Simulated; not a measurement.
# SiC/AlN/HfN: a contact from a semiconductor to a metal, part 2 of 5

Aim: where the metal's Fermi level sits in the semiconductor's gap in SiC/AlN/HfN, and what the stack passes. The semiconductor is SiC zinc blende(111), undoped, with its far face capped by hydrogen, and the metal is HfN rock salt(111), with AlN zinc blende(111) between them (whole bilayers). After relaxation the nearest pair at the metal is Hf–Al at 3.22 Å, at a slant. The common net has a side of 3.111 Å, which strains the semiconductor by +0.4 %, the layer between by +0.0 % and the metal by -2.9 %, against typed lattice constants near PBE's. The first steps treat the bulk crystals alone.

PBE DFT, plane waves, PAW files (the session's first sound run).

So far: Starting point; The strained electrode, electrode SiC zinc blende(111).

**3. The strained electrode, electrode HfN rock salt(111)**

System of this step: HfN. The structure is trigonal, space group R-3m (No. 166). The conventional cell has a = 3.111 Å, b = 3.111 Å, c = 8.004 Å, α = 90.00°, β = 90.00°, γ = 120.00°. Nearest to Hf lie 6 N at 2.24 Å. N has 6 Hf at 2.24 Å nearest. Farther neighbours and most contacts between anions are not listed.

The electrode is held to the junction's net and relaxed along the normal; its spacing is used for the ideal lead layers.

Contents of input.yaml:

```yaml
crystal:
  lattice:
    - [3.111, 0.0, 0.0]
    - [-1.5555, 2.6942050312, 0.0]
    - [0.0, 0.0, 8.0042694562]
  atoms:
    - { symbol: Hf, position: [0.0, 0.0, 0.0] }
    - { symbol: "N", position: [0.3333333333, 0.6666666667, 0.1666666667] }
    - { symbol: Hf, position: [0.6666666667, 0.3333333333, 0.3333333333] }
    - { symbol: "N", position: [0.0, 0.0, 0.5] }
    - { symbol: Hf, position: [0.3333333333, 0.6666666667, 0.6666666667] }
    - { symbol: "N", position: [0.6666666667, 0.3333333333, 0.8333333333] }
kpoints:
  mp_grid: { grid: [12, 12, 4] }
scf:
  occupations: { method: fermi_dirac, width: 0.1 }
  max_iter: 150
hamiltonian:
  xc: pbe
relax:
  f_tol: 0.01
  max_steps: 40
  cell: { fix: [a, b, angles] }
```

Run with:

```
$ dft run input.yaml --threads 4 --pin off --max-ram 10240MiB --backend cpu --events-out ev --progress --plain --runs-dir out
```

Numbers of over 12 decimals in the logs are rounded to 6 here.

Log:

```text
[...]
Crystal: 6 atoms, lattice volume = 67.089 Å³
Basis set: ecut = 420 eV, 1311 PW (Γ), exchange–correlation on 48×48×108 points (8 copies of the dense FFT grid, shifted against one another)
Bands: 56, of which v1, the nominal top of the filled ones, is band 47 counted from 1 (46 counted from 0)
Symmetry: 36 space group operations
[...]
k-points: 69 of 576
[...]
SCF iter   1: F=—  HF=-48325.866280 eV  |F-HF|=—  |Δ(HF+E_count)|=         —  Δρ=5.20e-3  dr2=2.08e-2  ethr=1.77e-3  ⟨swp⟩=5.1  Hψ=11715  notcnv=0  defer=4
[...]
SCF iter   7: F=-48325.860776 eV  HF=-48325.860776 eV  |F-HF|=5.63e-9  |Δ(HF+E_count)|=   2.19e-8  Δρ=3.55e-6  dr2=9.39e-9  ethr=9.29e-11  ⟨swp⟩=4.7  Hψ=14665  notcnv=0
SCF 1 converged in 7 iterations: F = -48325.860776 eV  dr2 = 9.39e-9
[...]
relax step   1: F+E_penalty+E_count = -48325.86077603 eV  Δ(F+E_penalty+E_count) = +0.000e0 eV  max|allowed force component| = 2.319e-27 eV/Å  Δτ_max = 0.0000 Å  P = +14.842 GPa  Ω = 67.089 Å³  fix = [a, b, alpha, beta, gamma]  reactions: a +19.019, b +19.019 GPa  (7 SCF iters, dr2 threshold 1.00e-7 eV, accepted)
Crystal: 6 atoms, lattice volume = 68.582 Å³
Basis set: ecut = 420 eV, 1359 PW (Γ), exchange–correlation on 48×48×108 points (8 copies of the dense FFT grid, shifted against one another)
[...]
SCF iter   7: F=-48325.866629 eV  HF=-48325.866629 eV  |F-HF|=4.43e-8  |Δ(HF+E_count)|=   2.86e-7  Δρ=9.42e-6  dr2=4.86e-8  ethr=5.98e-10  ⟨swp⟩=4.5  Hψ=14194  notcnv=0
SCF 2 converged in 7 iterations: F = -48325.866629 eV  dr2 = 4.86e-8
relax step   2: F+E_penalty+E_count = -48325.86662870 eV  Δ(F+E_penalty+E_count) = -5.853e-3 eV  max|allowed force component| = 3.951e-27 eV/Å  Δτ_max = 0.0000 Å  P = +8.051 GPa  Ω = 68.582 Å³  energy of the carried Pulay correction = -4.864e-3 eV  fix = [a, b, alpha, beta, gamma]  reactions: a +14.102, b +14.102 GPa  (7 SCF iters, dr2 threshold 6.00e-7 eV, accepted)
Crystal: 6 atoms, lattice volume = 68.008 Å³
Basis set: ecut = 420 eV, 1335 PW (Γ), exchange–correlation on 48×48×108 points (8 copies of the dense FFT grid, shifted against one another)
[...]
SCF iter   6: F=-48325.875946 eV  HF=-48325.875946 eV  |F-HF|=1.11e-7  |Δ(HF+E_count)|=   4.75e-7  Δρ=1.13e-5  dr2=7.47e-8  ethr=6.45e-10  ⟨swp⟩=4.4  Hψ=14130  notcnv=0
SCF 3 converged in 6 iterations: F = -48325.875946 eV  dr2 = 7.47e-8
relax step   3: F+E_penalty+E_count = -48325.87594560 eV  Δ(F+E_penalty+E_count) = -9.317e-3 eV  max|allowed force component| = 1.478e-27 eV/Å  Δτ_max = 0.0000 Å  P = +10.564 GPa  Ω = 68.008 Å³  energy of the carried Pulay correction = -3.007e-3 eV  fix = [a, b, alpha, beta, gamma]  reactions: a +15.895, b +15.895 GPa  (6 SCF iters, dr2 threshold 6.00e-7 eV, accepted)
[...]
relax step   4: F+E_penalty+E_count = -48325.87599565 eV  Δ(F+E_penalty+E_count) = -5.005e-5 eV  max|allowed force component| = 2.031e-27 eV/Å  Δτ_max = 0.0000 Å  P = +10.628 GPa  Ω = 67.994 Å³  energy of the carried Pulay correction = -2.961e-3 eV  fix = [a, b, alpha, beta, gamma]  reactions: a +15.941, b +15.941 GPa  (4 SCF iters, dr2 threshold 2.37e-8 eV, accepted)
[...]
relax step   5: F+E_penalty+E_count = -48325.87919598 eV  Δ(F+E_penalty+E_count) = -3.200e-3 eV  max|allowed force component| = 1.666e-28 eV/Å  Δτ_max = 0.0000 Å  P = +10.684 GPa  Ω = 67.994 Å³  fix = [a, b, alpha, beta, gamma]  reactions: a +15.970, b +15.970 GPa  stress off target by 1.14e-1 GPa on what of the cell is left free  SCF on the basis re-selected at this cell (its energy is not comparable with the rows above)  (7 SCF iters)
[...]
relax step   6: F+E_penalty+E_count = -48325.87915082 eV  Δ(F+E_penalty+E_count) = +4.516e-5 eV  max|allowed force component| = 8.215e-28 eV/Å  Δτ_max = 0.0000 Å  P = +10.613 GPa  Ω = 68.010 Å³  energy of the carried Pulay correction = -5.096e-5 eV  fix = [a, b, alpha, beta, gamma]  reactions: a +15.918, b +15.918 GPa  (4 SCF iters, dr2 threshold 3.23e-8 eV, accepted)
[...]
SCF iter   4: F=-48325.879208 eV  HF=-48325.879208 eV  |F-HF|=2.91e-11  |Δ(HF+E_count)|=  7.28e-12  Δρ=2.54e-7  dr2=4.65e-11  ethr=1.00e-12  ⟨swp⟩=4.4  Hψ=18411  notcnv=0
SCF 7 converged in 4 iterations: F = -48325.879208 eV  dr2 = 4.65e-11
relax step   7: F+E_penalty+E_count = -48325.87920769 eV  Δ(F+E_penalty+E_count) = -5.687e-5 eV  max|allowed force component| = 1.488e-28 eV/Å  Δτ_max = 0.0000 Å  P = +10.613 GPa  Ω = 68.010 Å³  fix = [a, b, alpha, beta, gamma]  reactions: a +15.918, b +15.918 GPa  stress off target by 3.29e-3 GPa on what of the cell is left free  SCF on the basis re-selected at this cell (its energy is not comparable with the rows above)  (4 SCF iters)
[...]
SCF converged after 4 iterations
Free energy (F): -48325.879208 eV
[...]
Internal energy: -48325.826023 eV  (E = F + TS)
E sigma→0 (E₀):  -48325.852615 eV
Entropy (-TS):   -0.053185 eV (-8.864 meV/atom)
Fermi energy:    24.252391 eV
[...]
--- Stress (GPa, compression-positive) ---
       15.918215       0.000000      -0.000000
       -0.000000      15.918215      -0.000000
       -0.000000      -0.000000       0.003286
  P = ⅓ Tr σ = 10.6132 GPa (106.132 kbar)
--- Relaxed structure (5 steps of the walk, 5 accepted, 2 SCFs on fresh bases) ---
[...]
cell:  # Å, volume = 68.0100 Å³
    - [3.111000, 0, 0]
    - [-1.555500, 2.694205, 0]
    - [0, 0, 8.114138]
  atoms:
    - { symbol: Hf, position: [0, 0, 0] }
    - { symbol: N, position: [0.333333, 0.666667, 0.166667] }
    - { symbol: Hf, position: [0.666667, 0.333333, 0.333333] }
    - { symbol: N, position: [0, 0, 0.5] }
    - { symbol: Hf, position: [0.333333, 0.666667, 0.666667] }
    - { symbol: N, position: [0.666667, 0.333333, 0.833333] }
```

Run time: 20 s. Hardware: 4 threads of Arm Neoverse V2, shared host; peak memory 0.52 GiB.

This run has no spin polarisation although its electron count is odd.

Relaxation path:

```csv
step,energy less that of the first step (eV),largest force component (eV/Å),pressure (GPa),volume (Å³)
1,0.0000,0.0000,14.84,67.09
2,-0.0059,0.0000,8.05,68.58
3,-0.0152,0.0000,10.56,68.01
4,-0.0152,0.0000,10.63,67.99
5*,-0.0184,0.0000,10.68,67.99
6,-0.0184,0.0000,10.61,68.01
7*,-0.0184,0.0000,10.61,68.01
```

Relaxation steps marked * repeat the geometry before them on a plane-wave basis chosen anew for their cell, so energy and pressure can jump there.

Forces are held to the 36 operations that the run works with; a distortion that breaks them can't arise in this run.

```csv
"conventional cell, symmetrised",before,after,change
a (Å),3.111,3.111,+0.0 %
b (Å),3.111,3.111,+0.0 %
c (Å),8.004,8.114,+1.4 %
volume (Å³/atom),11.18,11.34,+1.4 %
```

Final coordinates:

```cif
data_structure
_symmetry_space_group_name_H-M 'P 1'
_symmetry_Int_Tables_number 1
_cell_length_a 3.1110
_cell_length_b 3.1110
_cell_length_c 8.1141
_cell_angle_alpha 90.000
_cell_angle_beta 90.000
_cell_angle_gamma 120.000
_cell_volume 68.01
loop_
_atom_site_label
_atom_site_type_symbol
_atom_site_fract_x
_atom_site_fract_y
_atom_site_fract_z
_atom_site_occupancy
Hf1 Hf 0.00000 0.00000 0.00000 1
N2 N 0.33333 0.66667 0.16667 1
Hf3 Hf 0.66667 0.33333 0.33333 1
N4 N 0.00000 0.00000 0.50000 1
Hf5 Hf 0.33333 0.66667 0.66667 1
N6 N 0.66667 0.33333 0.83333 1
```

Numbers from this step:

* free energy: -48325.8792 eV
* Fermi energy: 24.25 eV
* pressure: 10.61 GPa

**4. Relaxation**

System of this step: SiC/AlN/HfN. The cell holds 18 atoms: 3 C, 3 Si, 5 N, 3 Al, 3 Hf and 1 H. Cell: a = 3.111 Å, b = 3.111 Å, c = 37.010 Å, α = 90.0°, β = 90.0°, γ = 120.0°. Vacuum lies along c.

The bonds at the contact set its dipole, and with it the barrier heights, so the interface is relaxed first in a short slab. The dipole correction removes the field between the unlike outer faces.

Contents of input.yaml:

```yaml
crystal:
  lattice:
    - [3.111, 0.0, 0.0]
    - [-1.5555, 2.6942050312, 0.0]
    - [0.0, 0.0, 37.0096077013]
  atoms:
    - { symbol: C, position: [0.0, 0.0, 0.2161600864] }
    - { symbol: Si, position: [0.33333333, 0.66666667, 0.2331885397] }
    - { symbol: C, position: [0.33333333, 0.66666667, 0.2842738995] }
    - { symbol: Si, position: [0.66666667, 0.33333333, 0.3013023528] }
    - { symbol: C, position: [0.66666667, 0.33333333, 0.3523877125] }
    - { symbol: Si, position: [0.0, 0.0, 0.3694161658] }
    - { symbol: "N", position: [0.0, 0.0, 0.419943586] }
    - { symbol: Al, position: [0.33333333, 0.66666667, 0.4371046394] }
    - { symbol: "N", position: [0.33333333, 0.66666667, 0.4885877994] }
    - { symbol: Al, position: [0.66666667, 0.33333333, 0.5057488528] }
    - { symbol: "N", position: [0.66666667, 0.33333333, 0.5572320128] }
    - { symbol: Al, position: [0.0, 0.0, 0.5743930662] }
    - { symbol: Hf, position: [0.33333333, 0.66666667, 0.6396562821] }
    - { symbol: "N", position: [0.66666667, 0.33333333, 0.67570219] }
    - { symbol: Hf, position: [0.0, 0.0, 0.7117480978] }
    - { symbol: "N", position: [0.33333333, 0.66666667, 0.7477940057] }
    - { symbol: Hf, position: [0.66666667, 0.33333333, 0.7838399136] }
    - { symbol: H, position: [0.0, 0.0, 0.1864380746] }
kpoints:
  mp_grid: { grid: [8, 8, 1] }
scf:
  occupations: { method: fermi_dirac, width: 0.1 }
  max_iter: 150
hamiltonian:
  xc: pbe
efield:
  axis: 3
  dipole_correction: true
relax:
  f_tol: 0.04
  max_steps: 60
output:
  forces: true
```

Log:

```text
[...]
Crystal: 18 atoms, lattice volume = 310.202 Å³
Basis set: ecut = 420 eV, 6063 PW (Γ), exchange–correlation on 48×48×500 points (8 copies of the dense FFT grid, shifted against one another)
Bands: 87, of which v1, the nominal top of the filled ones, is band 69 counted from 1 (68 counted from 0)
Symmetry: 6 space group operations
[...]
k-points: 10 of 64 (time reversal used)
[...]
SCF iter   1: F=—  HF=-53386.946513 eV  |F-HF|=—  |Δ(HF+E_count)|=         —  Δρ=7.81e-3  dr2=9.27e0  ethr=1.77e-3  p=-0.066 e·Å  D=-3.83e-2 V/Å  ΔV_dip=1.42 eV  dr2_dipole=5.17e0  V_vac-E_F(+/−)=5.08/3.68 eV  ⟨swp⟩=7.4  Hψ=4234  notcnv=0  defer=19
efield: sawtooth ramp at fractional position 0.9351 (placed from the atoms, in the widest stretch of the axis that holds none; the zero of the levels goes with the place), width 0.1000; the density the first Hamiltonian is built on has a dipole p = -0.066 e·Å; the dipole correction subtracts the counter field D = -3.83e-2 V/Å, which shifts the + side's vacuum level by +1.42 eV against the − side's; the planar-averaged density in the ramp window peaks in size at 3.3e-4 e/Å³
[...]
SCF iter   2: F=—  HF=-53458.904676 eV  |F-HF|=—  |Δ(HF+E_count)|=    7.20e1  Δρ=1.82e-1  dr2=1.51e4  ethr=1.77e-3  p=-0.571 e·Å  D=-3.33e-1 V/Å  ΔV_dip=12.34 eV  dr2_dipole=1.55e4  V_vac-E_F(+/−)=9.98/-2.36 eV  ⟨swp⟩=17.1  Hψ=6693  notcnv=0  defer=76  recentre
[...]
SCF iter  17: F=-53386.456458 eV  HF=-53386.456465 eV  |F-HF|=6.76e-6  |Δ(HF+E_count)|=   6.16e-6  Δρ=1.62e-5  dr2=4.51e-6  ethr=2.92e-8  p=-0.105 e·Å  D=-6.10e-2 V/Å  ΔV_dip=2.26 eV  dr2_dipole=3.16e-6  V_vac-E_F(+/−)=4.50/2.24 eV  ⟨swp⟩=3.2  Hψ=2872  notcnv=0
WARN: efield: at this solve's end the planar-averaged density reaches 3.83e-5 e/Å³ inside the ramp window [0.9081, 0.0622] (bound 1e-5 e/Å³); the window's nearer edge stands 4.60 Å from this solve's nearest atom along the axis. Its work functions, free energy, forces, stress, dipole, levels and responses can be off, and this figure does not tell by how much. A short vacuum, a low `basis.ecutwfc` or `basis.ecutrho_ratio` and negative occupations (`scf.occupations.method`) can put density there. See the manual's quickstart, § The vacuum guard
SCF 1 converged in 17 iterations: F = -53386.456458 eV  dr2 = 4.51e-6
[...]
relax step   1: F+E_penalty+E_count = -53386.45645849 eV  Δ(F+E_penalty+E_count) = +0.000e0 eV  max|allowed force component| = 1.552e0 eV/Å  Δτ_max = 0.0000 Å  (17 SCF iters, dr2 threshold 4.00e-5 eV, accepted)
[...]
SCF iter   1: F=—  HF=-53386.852725 eV  |F-HF|=—  |Δ(HF+E_count)|=         —  Δρ=1.15e-2  dr2=2.27e0  ethr=1.66e-3  p=-0.105 e·Å  D=-6.10e-2 V/Å  ΔV_dip=2.26 eV  dr2_dipole=1.52e-1  V_vac-E_F(+/−)=4.52/2.26 eV  ⟨swp⟩=1.4  Hψ=4092  notcnv=0  defer=24
efield: sawtooth ramp at fractional position 0.9351 (handed on by an earlier solve), width 0.1000; the density the first Hamiltonian is built on has a dipole p = -0.105 e·Å; the dipole correction subtracts the counter field D = -6.10e-2 V/Å, which shifts the + side's vacuum level by +2.26 eV against the − side's; the planar-averaged density in the ramp window peaks in size at 5.1e-5 e/Å³
[...]
SCF iter   2: F=—  HF=-53386.745242 eV  |F-HF|=—  |Δ(HF+E_count)|=   1.07e-1  Δρ=7.20e-3  dr2=3.75e-1  ethr=1.66e-3  p=-0.141 e·Å  D=-8.23e-2 V/Å  ΔV_dip=3.05 eV  dr2_dipole=2.29e-2  V_vac-E_F(+/−)=4.54/1.49 eV  ⟨swp⟩=3.6  Hψ=1815  notcnv=0  defer=30
[...]
SCF iter   7: F=-53386.666512 eV  HF=-53386.666522 eV  |F-HF|=9.88e-6  |Δ(HF+E_count)|=   3.99e-6  Δρ=3.36e-5  dr2=1.25e-5  ethr=7.30e-8  p=-0.112 e·Å  D=-6.56e-2 V/Å  ΔV_dip=2.43 eV  dr2_dipole=8.21e-7  V_vac-E_F(+/−)=4.49/2.06 eV  ⟨swp⟩=3.8  Hψ=3368  notcnv=0
[...]
SCF 2 converged in 7 iterations: F = -53386.666512 eV  dr2 = 1.25e-5
relax step   2: F+E_penalty+E_count = -53386.66651179 eV  Δ(F+E_penalty+E_count) = -2.101e-1 eV  max|allowed force component| = 9.673e-1 eV/Å  Δτ_max = 0.1943 Å  (7 SCF iters, dr2 threshold 1.00e-4 eV, accepted)
[...]
SCF iter   7: F=-53386.759494 eV  HF=-53386.759498 eV  |F-HF|=4.11e-6  |Δ(HF+E_count)|=   3.01e-6  Δρ=3.45e-5  dr2=7.52e-6  ethr=2.95e-8  p=-0.114 e·Å  D=-6.67e-2 V/Å  ΔV_dip=2.47 eV  dr2_dipole=2.19e-8  V_vac-E_F(+/−)=4.49/2.03 eV  ⟨swp⟩=5.0  Hψ=2925  notcnv=0
[...]
SCF 3 converged in 7 iterations: F = -53386.759494 eV  dr2 = 7.52e-6
relax step   3: F+E_penalty+E_count = -53386.75949435 eV  Δ(F+E_penalty+E_count) = -9.298e-2 eV  max|allowed force component| = 6.017e-1 eV/Å  Δτ_max = 0.1170 Å  (7 SCF iters, dr2 threshold 5.85e-5 eV, accepted)
[...]
relax step   4: F+E_penalty+E_count = -53386.79198482 eV  Δ(F+E_penalty+E_count) = -3.249e-2 eV  max|allowed force component| = 2.904e-1 eV/Å  Δτ_max = 0.0489 Å  (6 SCF iters, dr2 threshold 1.00e-4 eV, accepted)
[...]
relax step   5: F+E_penalty+E_count = -53386.79550008 eV  Δ(F+E_penalty+E_count) = -3.515e-3 eV  max|allowed force component| = 7.427e-2 eV/Å  Δτ_max = 0.0147 Å  (6 SCF iters, dr2 threshold 1.97e-5 eV, accepted)
SCF iter   1: F=—  HF=-53386.796243 eV  |F-HF|=—  |Δ(HF+E_count)|=         —  Δρ=3.81e-4  dr2=2.71e-3  ethr=1.03e-5  p=-0.115 e·Å  D=-6.72e-2 V/Å  ΔV_dip=2.49 eV  dr2_dipole=2.03e-4  V_vac-E_F(+/−)=4.49/2.00 eV  ⟨swp⟩=2.3  Hψ=1506  notcnv=0  defer=43
[...]
SCF iter   7: F=-53386.795791 eV  HF=-53386.795791 eV  |F-HF|=8.11e-9  |Δ(HF+E_count)|=   2.01e-8  Δρ=1.64e-6  dr2=2.52e-8  ethr=7.30e-11  p=-0.115 e·Å  D=-6.71e-2 V/Å  ΔV_dip=2.48 eV  dr2_dipole=8.27e-11  V_vac-E_F(+/−)=4.48/2.00 eV  ⟨swp⟩=5.0  Hψ=3022  notcnv=0
[...]
SCF 6 converged in 7 iterations: F = -53386.795791 eV  dr2 = 2.52e-8
relax step   6: F+E_penalty+E_count = -53386.79579064 eV  Δ(F+E_penalty+E_count) = -2.906e-4 eV  max|allowed force component| = 1.436e-2 eV/Å  Δτ_max = 0.0045 Å  (7 SCF iters, accepted)
SCF converged after 7 iterations
Free energy (F): -53386.795791 eV
[...]
Internal energy: -53386.661627 eV  (E = F + TS)
E sigma→0 (E₀):  -53386.728709 eV
Entropy (-TS):   -0.134164 eV (-7.454 meV/atom)
Fermi energy:    8.192274 eV
Dipole field:    D = -0.067076 V/Å  (p = -0.114987 e·Å, saw-weighted, corrected)
Work function:   Φ+ = 4.4839 eV (in doubt: plateau slope 1.2e-2 eV/Å)   Φ− = 2.0032 eV
Levels:          The Fermi level and band energies are counted from a zero that moves with the ramp; work functions are not
Vacuum region:   at the solve's end the planar-averaged density reaches 7.53e-5 e/Å³ inside the ramp window [0.9081, 0.0622] (bound 1e-5 e/Å³)
[...]
--- Forces (eV/Å), atoms counted from 1 ---
  atom   1  C      0.00000000    -0.00000000    -0.00019958
  atom   2  Si     0.00000000     0.00000000    -0.00359573
  atom   3  C      0.00000000    -0.00000000     0.00197019
  atom   4  Si     0.00000000     0.00000000     0.00274397
  atom   5  C      0.00000000    -0.00000000    -0.00551353
  atom   6  Si     0.00000000     0.00000000    -0.00393718
  atom   7  N      0.00000000    -0.00000000     0.01401380
  atom   8  Al     0.00000000     0.00000000    -0.00592357
  atom   9  N      0.00000000    -0.00000000     0.00147876
  atom  10  Al     0.00000000     0.00000000     0.00512073
  atom  11  N     -0.00000000    -0.00000000    -0.01435878
  atom  12  Al     0.00000000     0.00000000     0.00837546
  atom  13  Hf     0.00000000    -0.00000000    -0.00301863
  atom  14  N      0.00000000     0.00000000     0.00184540
  atom  15  Hf     0.00000000     0.00000000     0.00000956
  atom  16  N      0.00000000    -0.00000000    -0.00005247
  atom  17  Hf    -0.00000000     0.00000000     0.00094161
  atom  18  H      0.00000000     0.00000000     0.00019551
  max |Σ_I F_I| component: 9.55e-5 eV/Å
--- Relaxed structure (6 steps of the walk, 6 accepted, 0 SCFs on fresh bases) ---
  F+E_penalty+E_count = -53386.79579064 eV   max|allowed force component| = 1.436e-2 eV/Å
  atoms:
    - { symbol: C, position: [-1.9393192569785112e-18, -5.540912162795696e-19, 0.215070] }
    - { symbol: Si, position: [0.333333, 0.666667, 0.231044] }
    - { symbol: C, position: [0.333333, 0.666667, 0.282342] }
    - { symbol: Si, position: [0.666667, 0.333333, 0.299031] }
    - { symbol: C, position: [0.666667, 0.333333, 0.350650] }
    - { symbol: Si, position: [-4.844639754503053e-18, -1.3841827870008672e-18, 0.366693] }
    - { symbol: N, position: [-8.182556201927664e-18, -2.3378732005507534e-18, 0.415345] }
    - { symbol: Al, position: [0.333333, 0.666667, 0.434075] }
    - { symbol: N, position: [0.333333, 0.666667, 0.484253] }
    - { symbol: Al, position: [0.666667, 0.333333, 0.503030] }
    - { symbol: N, position: [0.666667, 0.333333, 0.553373] }
    - { symbol: Al, position: [-1.5406472364478806e-18, -4.401849246993671e-19, 0.573527] }
    - { symbol: Hf, position: [0.333333, 0.666667, 0.645677] }
    - { symbol: N, position: [0.666667, 0.333333, 0.682610] }
    - { symbol: Hf, position: [1.1566653129733644e-17, 3.304758037068748e-18, 0.718249] }
    - { symbol: N, position: [0.333333, 0.666667, 0.753770] }
    - { symbol: Hf, position: [0.666667, 0.333333, 0.791000] }
    - { symbol: H, position: [-2.2437118299721716e-18, -6.410605228491868e-19, 0.185177] }
```

Wall time 40 s (4 threads); peak memory 0.96 GiB; 2.6 min of CPU time.

Step by step:

```csv
step,energy less that of the first step (eV),largest force component (eV/Å)
1,0.0000,1.5524
2,-0.2101,0.9673
3,-0.3030,0.6017
4,-0.3355,0.2904
5,-0.3390,0.0743
6,-0.3393,0.0144
```

The run keeps the 6 symmetry operations that it works with, so distortions that break them were not tested.

The atoms that moved most (Å):

```csv
atom,dx,dy,dz,length
Hf17,0.000,0.000,0.265,0.265
N14,0.000,0.000,0.256,0.256
Hf15,0.000,0.000,0.241,0.241
Hf13,0.000,0.000,0.223,0.223
N16,0.000,0.000,0.221,0.221
N7,0.000,0.000,-0.170,0.170
N9,0.000,0.000,-0.160,0.160
N11,0.000,0.000,-0.143,0.143
```

Final coordinates:

```cif
data_structure
_symmetry_space_group_name_H-M 'P 1'
_symmetry_Int_Tables_number 1
_cell_length_a 3.1110
_cell_length_b 3.1110
_cell_length_c 37.0096
_cell_angle_alpha 90.000
_cell_angle_beta 90.000
_cell_angle_gamma 120.000
_cell_volume 310.20
loop_
_atom_site_label
_atom_site_type_symbol
_atom_site_fract_x
_atom_site_fract_y
_atom_site_fract_z
_atom_site_occupancy
C1 C 0.00000 0.00000 0.21507 1
Si2 Si 0.33333 0.66667 0.23104 1
C3 C 0.33333 0.66667 0.28234 1
Si4 Si 0.66667 0.33333 0.29903 1
C5 C 0.66667 0.33333 0.35065 1
Si6 Si 0.00000 0.00000 0.36669 1
N7 N 0.00000 0.00000 0.41534 1
Al8 Al 0.33333 0.66667 0.43407 1
N9 N 0.33333 0.66667 0.48425 1
Al10 Al 0.66667 0.33333 0.50303 1
N11 N 0.66667 0.33333 0.55337 1
Al12 Al 0.00000 0.00000 0.57353 1
Hf13 Hf 0.33333 0.66667 0.64568 1
N14 N 0.66667 0.33333 0.68261 1
Hf15 Hf 0.00000 0.00000 0.71825 1
N16 N 0.33333 0.66667 0.75377 1
Hf17 Hf 0.66667 0.33333 0.79100 1
H18 H 0.00000 0.00000 0.18518 1
```

This step gave:

| Property | Result |
| --- | --- |
| free energy | -53386.7958 eV |
| Fermi energy | 8.192 eV |

The largest force component on a free atom ends at 0.014 eV/Å. At one or more of this run's solves the program warned of density in the dipole ramp over its bound, where dipole, forces and levels can be off.

(Part 2 of 5 ends here.)

[Logs are printed without paths, hosts, clocks, repeated set-up lines and the standing remarks that a program may print on its own settings, such as how far it seeks lower states.]

[Hosts, paths, dates, database ids (printed as entryN), source tags and the programs' standing remarks are cut or masked in the printed files.]
